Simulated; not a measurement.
# A thicker film of RbCl (001) from two thinner ones

In a field along its normal an insulating film takes a dipole p. Written as a length, p/(ε₀AE), it should grow by 1 − 1/ε for each ångström added.

Set-up. Plane waves with PAW datasets (the program's set soft_2), PBE; rocksalt films relaxed at a bulk in-plane lattice constant near the measured one, then held in weak fields of both signs with a dipole correction (A is the cell's area, E the outer field).

| run | distance between the outer atoms (Å) | p/(ε₀AE) (Å) |
| --- | --- | --- |
| 3 units | 6.709 | 5.833 |
| 5 units | 13.448 | 9.640 |
| 8 units | 23.561 | ? |

Q: Estimate the withheld value from the rows shown.

Two rows fix a line: slope = (9.640 − 5.833) / (13.448 − 6.709) = 0.5649, intercept 2.0432. That slope means ε = 1/(1 − 0.5649) = 2.30. At 23.561 it gives 0.5649 × 23.561 + 2.0432 = 15.353 Å, beyond the rows fitted. Rounding of the rows alone allows about ±0.003 Å there; two rows can't show whether the line holds.

The run itself gives 15.351 Å: a miss of −0.002 Å, or 0.0 % of the value. The length is met to within 1 %, though ε is more sensitive than the length: the two thickest films give ε = 2.30.

**Limits.** This is the electronic response alone. A unit is one step of the cut along the normal (a plane, a pair of planes or a cell), and the layers relax along it, away from their bulk spacing where the functional's lattice constant differs from the one held.

Wall times in the study that this comes from, which may hold more runs than are used here (RbCl), all on 4 threads of Arm Neoverse V1, shared host:

| run | level | atoms | k-mesh | cutoff | runs | wall time |
| --- | --- | --- | --- | --- | --- | --- |
| relaxation of atoms | PBE | 6 | 6×6×1 | 420 eV | 3 | 11 to 12 s each |
| SCF | PBE | 6 | 6×6×1 | 420 eV | 3 | 4.4 to 5.1 s each |
| relaxation of atoms | PBE | 10 | 6×6×1 | 420 eV | 3 | 22 to 27 s each |
| SCF | PBE | 10 | 6×6×1 | 420 eV | 3 | 10 to 12 s each |
| relaxation of atoms | PBE | 16 | 6×6×1 | 420 eV | 3 | 59 to 92 s each |
| SCF and DOS | PBE | 16 | 6×6×1 | 420 eV | 1 | 27 s |
| SCF | PBE | 16 | 6×6×1 | 420 eV | 2 | 29 to 30 s each |
| SCF and bands | PBE | 2 | 8×8×8 | 420 eV | 1 | 0.88 s |
| align-bands (post-processing) | PBE | 16 | – | – | 2 | 0.06 to 0.08 s each |
| SCF | HSE06 | 2 | 6×6×6 | 420 eV | 1 | 8.2 s |
